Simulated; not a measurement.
# Simulated STM of Pb(111)-c(4x2)-N, hcp site

Aim: Tersoff-Hamann images and vacuum spectra of Pb(111)-c(4x2)-N, hcp site.

Method: plane-wave DFT, PBE-D3(BJ), built-in PAW, in the first sound run; inputs show where later runs differ.

Most raw output is cut from this account.

## (1) The starting structure

The cell holds 17 atoms: 16 Pb and 1 N. Its edges and angles: a = 7.000 Å, b = 6.062 Å, c = 26.476 Å, α = 90.0°, β = 90.0°, γ = 90.0°. Vacuum lies along c.

## (2) Relaxation

The structure is relaxed first, because levels and dipoles at a surface follow the positions of the outer atoms.

Contents of input.yaml:

```yaml
crystal:
  lattice:
    - [7.0003571337, 0.0, 0.0]
    - [0.0, 6.0624871134, 0.0]
    - [0.0, 0.0, 26.4755971721]
  atoms:
    - { symbol: Pb, position: [0.0, 0.0, 0.3210503599] }
    - { symbol: Pb, position: [0.25, 0.5, 0.3210503599] }
    - { symbol: Pb, position: [0.5, 0.0, 0.3210503599] }
    - { symbol: Pb, position: [0.75, 0.5, 0.3210503599] }
    - { symbol: Pb, position: [0.0, 0.66666667, 0.4289944343] }
    - { symbol: Pb, position: [0.25, 0.16666667, 0.4289944343] }
    - { symbol: Pb, position: [0.5, 0.66666667, 0.4289944343] }
    - { symbol: Pb, position: [0.75, 0.16666667, 0.4289944343] }
    - { symbol: Pb, position: [0.0, 0.33333333, 0.5369385088] }
    - { symbol: Pb, position: [0.25, 0.83333333, 0.5369385088] }
    - { symbol: Pb, position: [0.5, 0.33333333, 0.5369385088] }
    - { symbol: Pb, position: [0.75, 0.83333333, 0.5369385088] }
    - { symbol: Pb, position: [0.0, 0.0, 0.6448825833] }
    - { symbol: Pb, position: [0.25, 0.5, 0.6448825833] }
    - { symbol: Pb, position: [0.5, 0.0, 0.6448825833] }
    - { symbol: Pb, position: [0.75, 0.5, 0.6448825833] }
    - { symbol: "N", position: [0.5, 0.3333333333, 0.6789496401] }
kpoints:
  mp_grid: { grid: [4, 5, 1] }
hamiltonian:
  xc: pbe
  dispersion: d3bj
scf:
  occupations: { method: fermi_dirac, width: 0.1 }
  convergence: { dr2_threshold: 1.0e-08 }
efield:
  axis: 3
  dipole_correction: true
  ramp_position: 0.97
  ramp_width: 0.06
relax:
  f_tol: 0.015
  max_steps: 90
  constraints: [{ sites: [0, 1, 2, 3, 4, 5, 6, 7] }]
output:
  write_potential: true
  write_density: true
  volumetric_format: npy
```

On the command line:

```sh
$ dft run input.yaml --threads 4 --pin off --max-ram 6144MiB --backend cpu --events-out ev --progress --plain --runs-dir out
```

Elapsed: 5.2 min, on 4 threads of Arm Neoverse V1, shared host; peak memory 3.2 GiB; 20 min of CPU time.

This run has no spin polarisation although its electron count is odd.

Relaxation path:

```
step  energy less that of the first step (eV)  largest force component (eV/Å)
   1                                   0.0000                          0.6370
   2                                  -0.0843                          0.6518
   3                                  -0.1268                          0.1467
   4                                  -0.1364                          0.1242
   5                                  -0.1446                          0.0335
   6                                  -0.1446                          0.0341
   7                                  -0.1467                          0.0150
```

Relaxation step 6 was tried and not accepted.

The run keeps the 2 symmetry operations that it works with, so distortions that break them were not tested.

The atoms that moved most (Å):

```
atom      dx      dy      dz  length
Pb15   0.000  -0.067   0.303   0.310
Pb14  -0.110  -0.069   0.059   0.142
Pb16   0.110  -0.069   0.059   0.142
Pb10   0.029   0.030   0.134   0.140
Pb12  -0.029   0.030   0.134   0.140
 N17   0.000   0.072  -0.008   0.073
Pb11   0.000   0.005  -0.065   0.065
 Pb9   0.000  -0.027  -0.032   0.042
```

The relaxed structure:

```
Pb N
1.0
     7.00036    0.00000    0.00000
     0.00000    6.06249    0.00000
     0.00000    0.00000   26.47560
Pb N
16 1
Direct
  0.00000 0.00000 0.32105
  0.25000 0.50000 0.32105
  0.50000 0.00000 0.32105
  0.75000 0.50000 0.32105
  0.00000 0.66667 0.42899
  0.25000 0.16667 0.42899
  0.50000 0.66667 0.42899
  0.75000 0.16667 0.42899
  0.00000 0.32890 0.53573
  0.25415 0.83832 0.54198
  0.50000 0.33411 0.53449
  0.74585 0.83832 0.54198
  0.00000 0.99970 0.64398
  0.23430 0.48868 0.64711
  0.50000 0.98903 0.65633
  0.76570 0.48868 0.64711
  0.50000 0.34528 0.67865
```

This step gave:

```
energy at zero smearing        : -190888.3624 eV
work function, upper face      : 4.126 eV
work function, lower face      : 3.810 eV
dipole along the normal        : -0.07402 e·Å
step between the vacuum levels : 0.3156 eV
```

The relaxation took 7 steps and lowered the energy by 0.15 eV; the largest force on the free atoms ends at 0.015 eV/Å.

The work function of the upper face is 4.13 eV.

## (3) Band densities for the images

This step: plane-wave DFT, PBE-D3(BJ), built-in PAW; Tersoff-Hamann images.

In the Tersoff-Hamann model the current follows the density of the states between the Fermi level and the bias, at the tip's place. That density is a faint tail, so the mesh is dense, empty bands are added and converged tightly, and narrow windows give the spectrum.

Contents of input.yaml:

```yaml
crystal:
  lattice:
    - [7.0003571337, 0.0, 0.0]
    - [0.0, 6.0624871134, 0.0]
    - [0.0, 0.0, 26.4755971721]
  atoms:
    - { symbol: Pb, position: [0.0, 0.0, 0.3210503599] }
    - { symbol: Pb, position: [0.25, 0.5, 0.3210503599] }
    - { symbol: Pb, position: [0.5, 0.0, 0.3210503599] }
    - { symbol: Pb, position: [0.75, 0.5, 0.3210503599] }
    - { symbol: Pb, position: [0.0, 0.66666667, 0.4289944343] }
    - { symbol: Pb, position: [0.25, 0.16666667, 0.4289944343] }
    - { symbol: Pb, position: [0.5, 0.66666667, 0.4289944343] }
    - { symbol: Pb, position: [0.75, 0.16666667, 0.4289944343] }
    - { symbol: Pb, position: [0.0, 0.3288957273, 0.535733706] }
    - { symbol: Pb, position: [0.2541516582, 0.8383153008, 0.5419828423] }
    - { symbol: Pb, position: [0.5, 0.3341065297, 0.5344868085] }
    - { symbol: Pb, position: [0.7458483418, 0.8383153008, 0.5419828423] }
    - { symbol: Pb, position: [0.0, -0.0002971487, 0.6439815682] }
    - { symbol: Pb, position: [0.2343027941, 0.4886780776, 0.6471069097] }
    - { symbol: Pb, position: [0.5, -0.0109709215, 0.6563307386] }
    - { symbol: Pb, position: [0.7656972059, 0.4886780776, 0.6471069097] }
    - { symbol: "N", position: [0.5, 0.3452787012, 0.6786506519] }
kpoints:
  mp_grid: { grid: [10, 10, 1] }
hamiltonian:
  xc: pbe
  dispersion: d3bj
scf:
  occupations: { method: fermi_dirac, width: 0.05 }
  convergence: { dr2_threshold: 1.0e-09 }
  n_extra_bands: 33
efield:
  axis: 3
  dipole_correction: true
  ramp_position: 0.97
  ramp_width: 0.06
output:
  band_densities:
    - { e_range: [-0.2, 0] }
    - { e_range: [-0.7, 0] }
    - { e_range: [-1.5, 0] }
    - { e_range: [0, 0.2] }
    - { e_range: [0, 0.7] }
    - { e_range: [0, 1.5] }
    - { e_range: [-2.0, -1.8] }
    - { e_range: [-1.8, -1.6] }
    - { e_range: [-1.6, -1.4] }
    - { e_range: [-1.4, -1.2] }
    - { e_range: [-1.2, -1.0] }
    - { e_range: [-1.0, -0.8] }
    - { e_range: [-0.8, -0.6] }
    - { e_range: [-0.6, -0.4] }
    - { e_range: [-0.4, -0.2] }
    - { e_range: [0.2, 0.4] }
    - { e_range: [0.4, 0.6] }
    - { e_range: [0.6, 0.8] }
    - { e_range: [0.8, 1.0] }
    - { e_range: [1.0, 1.2] }
    - { e_range: [1.2, 1.4] }
    - { e_range: [1.4, 1.6] }
    - { e_range: [1.6, 1.8] }
    - { e_range: [1.8, 2.0] }
  band_residual_tolerance: 0.0001
  dos: { projected: true, e_range: [-5, 4] }
  write_potential: true
  write_density: true
  volumetric_format: npy
```

The job ended after 4.7 min (4 threads; peak memory 5.1 GiB).

Numbers from this step:

```yaml
energy_at_zero_smearing: -190888.2623 eV
work_function_upper_face: 4.118 eV
work_function_lower_face: 3.809 eV
dipole_along_the_normal: -0.07242 e·Å
decay_constant_at_minus_0p2_v: 1.191 Å⁻¹
decay_constant_at_minus_0p7_v: 1.228 Å⁻¹
decay_constant_at_minus_1p5_v: 1.232 Å⁻¹
decay_constant_at_plus_0p2_v: 1.155 Å⁻¹
decay_constant_at_plus_0p7_v: 1.096 Å⁻¹
decay_constant_at_plus_1p5_v: 0.9605 Å⁻¹
step_between_the_vacuum_levels: 0.3088 eV
```

Tip height over the top atom over a1 and a2. Constant current at the density 4.842e-06 e/Å^3, sample bias +0.7 V.

Ten even steps from '_' (3.86 Å) to '@' (4.22 Å):
```
::::::::--==++**##%%%%@@@@@@%%%%##**++==--::::::
....::::--==++**##%%@@@@@@@@@@%%##**++==--::::..
......::--==++**##%%@@@@@@@@@@%%##**++==--::....
____..::::==++**##%%@@@@@@@@@@%%##**++==::::..__
______..::--==**####%%@@@@@@%%####**==--::..____
______..::--==++**####%%%%%%####**++==--::..____
______..::--==++++**##########**++++==--::..____
______..::::--==++++**********++++==--::::..____
____....::::--====++++++++++++++====--::::....__
........::::----====++++++++++====----::::......
........::::::----==============----::::::......
..........::::::----==========----::::::........
............::::----==========----::::..........
..............::::--==========--::::............
................::----======----::..............
......________..::----======----::..________....
......________..::--==========--::..________....
......______....::--==++++++==--::....______....
..............::--==++++++++++==--::............
..........::::--==++**********++==--::::........
::::::::::::--==++**##########**++==--::::::::::
::::::::::--==++**####%%%%%%####**++==--::::::::
::::::::--====++####%%@@@@@@%%####++====--::::::
```
Columns: a1 from 0 to 0.958; rows upwards: a2 from 0 to 0.978.

Tip height over the top atom over a1 and a2. Constant current at the density 7.969e-04 e/Å^3, sample bias +1.5 V.

Ten even steps from '0' (2.13 Å) to '9' (2.80 Å):
```
666666677899999877666666
666666778999999987766666
666666778999999987766666
666666778899999887766666
556666777888888877766665
555666667777777776666655
555566666666666666666555
555566555555455555566555
555665554433333445556655
556655543322222334555665
666655443211111234455666
666555432111111123455566
655554322111211122345555
555544321112221112344555
555443210112221101234455
555432100011211000123455
554432100011111000123445
555432100011211000123455
555433211222322211233455
665543333344444333334556
666554445566666554445566
666655566777877766555666
666666677888988877666666
```
Columns: a1 from 0 to 0.958; rows upwards: a2 from 0 to 0.978.

Tip height over the top atom over a1 and a2. Constant current at the density 4.586e-05 e/Å^3, sample bias +1.5 V.

Ten even steps from '0' (3.68 Å) to '9' (4.17 Å):
```
888888888899999888888888
888888889999999998888888
888888899999999999888888
888888899999999999888888
888888889999999998888888
888888888888888888888888
777777777777777777777777
777777777666666677777777
777776666555555566667777
777766655444444455666777
777665544332223344556677
776665433221112233456667
766654432110001123445666
666654321100000112345666
666554321000000012345566
666554321000000012345566
666554321110001112345566
666654332222122223345666
776655443333333334455667
777665555555555555556677
777766666666666666666777
877777777777777777777777
888877788888888888777888
```
Columns: a1 from 0 to 0.958; rows upwards: a2 from 0 to 0.978.

Tip height over the top atom over a1 and a2. Constant current at the density 2.535e-04 e/Å^3, sample bias -1.5 V.

Ten even steps from '0' (2.30 Å) to '9' (2.74 Å):
```
766554445667776654445566
766654455677777655445666
666554455677777655445566
666554445566666554445566
665544444455555444444556
555544333333433333344555
555443322222222222334455
554443221000000012234445
444433210000000001233444
444433211111111111233444
444432211233433211223444
444332222456665422223344
333322123567876532122333
333221124689998642112233
332211124689998642111223
332210024689998642001223
332210013678987631001223
333210002567876520001233
443210002456765420001234
554321012345654321012345
555432222345554322223455
665543333456665433334556
666544444566766544444566
```
Columns: a1 from 0 to 0.958; rows upwards: a2 from 0 to 0.978.

Density over a1 and a2. Constant height 4 Å over the top atom, sample bias -0.2 V.

Values in units of 1e-7 e/Å³, 12 rows by 16 columns, each cell a mean:
```
6.2 6.1 6.0 6.0 6.2 6.6 7.3 7.8 7.9 7.7 7.0 6.5 6.1 6.0 6.0 6.1
7.2 7.2 7.1 7.0 7.2 7.5 8.0 8.4 8.5 8.3 7.8 7.4 7.1 7.0 7.1 7.2
8.2 8.1 8.0 7.9 7.9 7.9 8.1 8.3 8.3 8.2 8.0 7.9 7.9 7.9 8.1 8.2
8.8 8.7 8.6 8.4 8.2 8.0 7.9 7.8 7.8 7.8 7.9 8.1 8.3 8.5 8.7 8.7
8.7 8.7 8.6 8.4 8.2 7.9 7.7 7.6 7.6 7.6 7.8 8.0 8.3 8.5 8.6 8.7
7.9 7.9 7.9 7.9 7.8 7.7 7.7 7.7 7.7 7.7 7.7 7.7 7.8 7.9 7.9 7.9
6.7 6.7 6.8 6.9 7.0 7.2 7.5 7.8 7.9 7.7 7.4 7.1 6.9 6.8 6.8 6.7
5.5 5.5 5.6 5.7 6.0 6.4 7.0 7.4 7.6 7.4 6.7 6.3 5.8 5.7 5.5 5.5
4.6 4.7 4.7 4.8 5.0 5.4 6.1 6.6 6.8 6.5 5.8 5.3 4.9 4.7 4.7 4.7
4.4 4.4 4.3 4.3 4.5 4.8 5.4 5.9 6.0 5.8 5.2 4.7 4.4 4.3 4.3 4.4
4.7 4.7 4.6 4.5 4.7 5.0 5.6 6.0 6.1 5.9 5.3 4.9 4.6 4.5 4.6 4.7
5.4 5.4 5.3 5.2 5.4 5.8 6.5 6.9 7.1 6.8 6.2 5.7 5.3 5.2 5.3 5.4
```
Columns: a1 from 0 to 0.958; rows upwards: a2 from 0 to 0.978.

The local density of states 4 A over the top atom by energy, zero at the Fermi level; values in e/(Å³ eV):

```
energy (eV)  mean over the cell  over N (atom 17)  over Pb (atom 13)
      -1.90              2.2e-6            5.7e-6             1.3e-6
      -1.70              2.9e-6            8.1e-6             1.4e-6
      -1.50              3.6e-6            8.9e-6             2.5e-6
      -1.30              2.4e-6            3.6e-6             2.5e-6
      -1.10              4.4e-6            3.1e-6             6.2e-6
      -0.90              5.5e-6            4.8e-6             9.6e-6
      -0.70              6.4e-6            3.4e-6             9.3e-6
      -0.50              5.5e-6            1.0e-5             6.4e-6
      -0.30              3.6e-6            5.7e-6             2.5e-6
      -0.10              3.4e-6            3.7e-6             2.8e-6
       0.10              4.8e-6            3.5e-6             2.7e-6
       0.30              7.1e-6            8.5e-6             7.4e-6
       0.50              4.6e-6            7.3e-6             3.3e-6
       0.70              1.7e-5            9.2e-6             1.9e-5
       0.90              4.0e-5            2.6e-5             4.4e-5
       1.10              7.1e-5            4.0e-5             9.6e-5
       1.30              6.3e-5            2.4e-5             7.2e-5
       1.50              3.9e-5            1.8e-5             4.0e-5
       1.70              2.6e-5            2.2e-5             2.5e-5
       1.90              4.0e-5            3.4e-5             3.3e-5
```

States from 0 to 0.2 eV. Table of planar mean of the window's density by height over the top atom:

```
height over the top atom (Å)  planar mean of the window's density (e/Å³)
                        1.50                                      2.7e-4
                        1.75                                      1.6e-4
                        2.00                                      8.9e-5
                        2.25                                      5.1e-5
                        2.50                                      2.9e-5
                        2.75                                      1.7e-5
                        3.00                                      9.5e-6
                        3.25                                      5.4e-6
                        3.50                                      3.0e-6
                        3.75                                      1.7e-6
                        4.00                                      9.6e-7
                        4.25                                      5.4e-7
                        4.50                                      3.0e-7
                        4.75                                      1.7e-7
                        5.00                                      9.4e-8
                        5.25                                      5.3e-8
                        5.50                                      2.9e-8
                        5.75                                      1.7e-8
                        6.00                                      9.3e-9
                        6.25                                      5.2e-9
                        6.50                                      3.0e-9
                        6.75                                      1.7e-9
                        7.00                                     9.9e-10
```

Projected DOS per atom over height of the atomic layer and energy from the Fermi level. Layers: Pb4 Pb4 Pb4 Pb4 N from below.

Values in states/eV, 22 rows by 5 columns, each cell a mean:
```
0.54 0.67 0.68 0.50 0.22
0.64 0.70 0.68 0.61 0.31
0.81 0.76 0.70 0.81 0.27
0.76 0.79 0.68 0.75 0.25
0.77 0.62 0.62 0.70 0.25
0.79 0.67 0.65 0.67 0.34
0.82 0.73 0.67 0.72 0.44
0.85 0.60 0.70 0.76 0.35
0.53 0.32 0.40 0.39 0.25
0.59 0.39 0.46 0.46 0.34
0.63 0.45 0.52 0.49 0.57
0.66 0.50 0.57 0.66 0.88
0.49 0.46 0.44 0.51 0.69
0.70 0.66 0.53 0.38 0.96
0.80 0.81 0.67 0.39 1.00
0.67 0.76 0.77 0.54 1.54
0.40 0.54 0.60 0.49 1.13
0.19 0.31 0.37 0.56 1.41
0.12 0.23 0.25 0.28 0.54
0.00 0.00 0.00 0.00 0.00
0.00 0.00 0.00 0.00 0.00
0.00 0.00 0.00 0.00 0.00
```
Columns: height of the atomic layer (Å) from 8.5 to 18.0 (not evenly spaced); rows upwards: energy from the Fermi level (eV) from -4.97 to 3.92.

Band density in the cb plane at fractional x = 0.500, with atoms of Pb and N within 0.2 Å of it.

Ten steps, logarithmic in the rise over the least value, from '0' (0.00 × 1e-2 Å⁻³) to '9' (4.16 × 1e-2 Å⁻³), each cell a mean:
```
65543333222334445553445455321000000000000000
55444444333334444443344454321000000000000000
54444455433334444433344443210000000000000000
44544445543334444333333332210000000000000000
45555554543333333333333322100000000000000000
45556554544333333333332221100000000000000000
45554444444432233322222221100000000000000000
45554434455543333322234433210000000000000000
44444334456543344321357765310000000000000000
33333334566555455321369997421000000000000000
22222334565566555421379997421000000000000000
32222334565445455431258886320000000000000000
44333334455433555432235554210000000000000000
55443333444334455444334433210000000000000000
65544322333233445554344443210000000000000000
66543322222233445554444454310000000000000000
```
Columns run along c (16.0 Å, from fractional 0.37 to 0.97 of the cell), rows up along b (6.1 Å). Atoms in or near the plane, at fractional coordinates: Pb at (0.43, 0.67), Pb at (0.53, 0.33), Pb at (0.66, 0.99), N at (0.68, 0.35).

Band density in the cb plane at fractional x = 0.500, with atoms of Pb and N within 0.2 Å of it.

Ten steps, logarithmic in the rise over the least value, from '0' (0.00 Å⁻³) to '9' (0.33 Å⁻³), each cell a mean:
```
44332222112223333432334343210000000000000000
44333332222223333333233343210000000000000000
33344443322223333332233333210000000000000000
33333334322222333222122222100000000000000000
23333333332222232221111111000000000000000000
23333333332222222221111110000000000000000000
23333333333333332221111111000000000000000000
23333333344433333211223332110000000000000000
22233333444433343211346665310000000000000000
22222233444344343211469897421000000000000000
21222223444455434211479997521000000000000000
22222223444344343211357776420000000000000000
32222223344332343221234443210000000000000000
43322222333333333332222222100000000000000000
44332222222223333333222332100000000000000000
44332222222223333443343343210000000000000000
```
Columns run along c (16.0 Å, from fractional 0.37 to 0.97 of the cell), rows up along b (6.1 Å). Atoms in or near the plane, at fractional coordinates: Pb at (0.43, 0.67), Pb at (0.53, 0.33), Pb at (0.66, 0.99), N at (0.68, 0.35).

(Part 1 of 2 ends here.)

[Logs are printed without paths, hosts, clocks, repeated set-up lines and the standing remarks that a program may print on its own settings, such as how far it seeks lower states.]

[Hosts, paths, dates, database ids (printed as entryN), source tags and the programs' standing remarks are cut or masked in the printed files.]
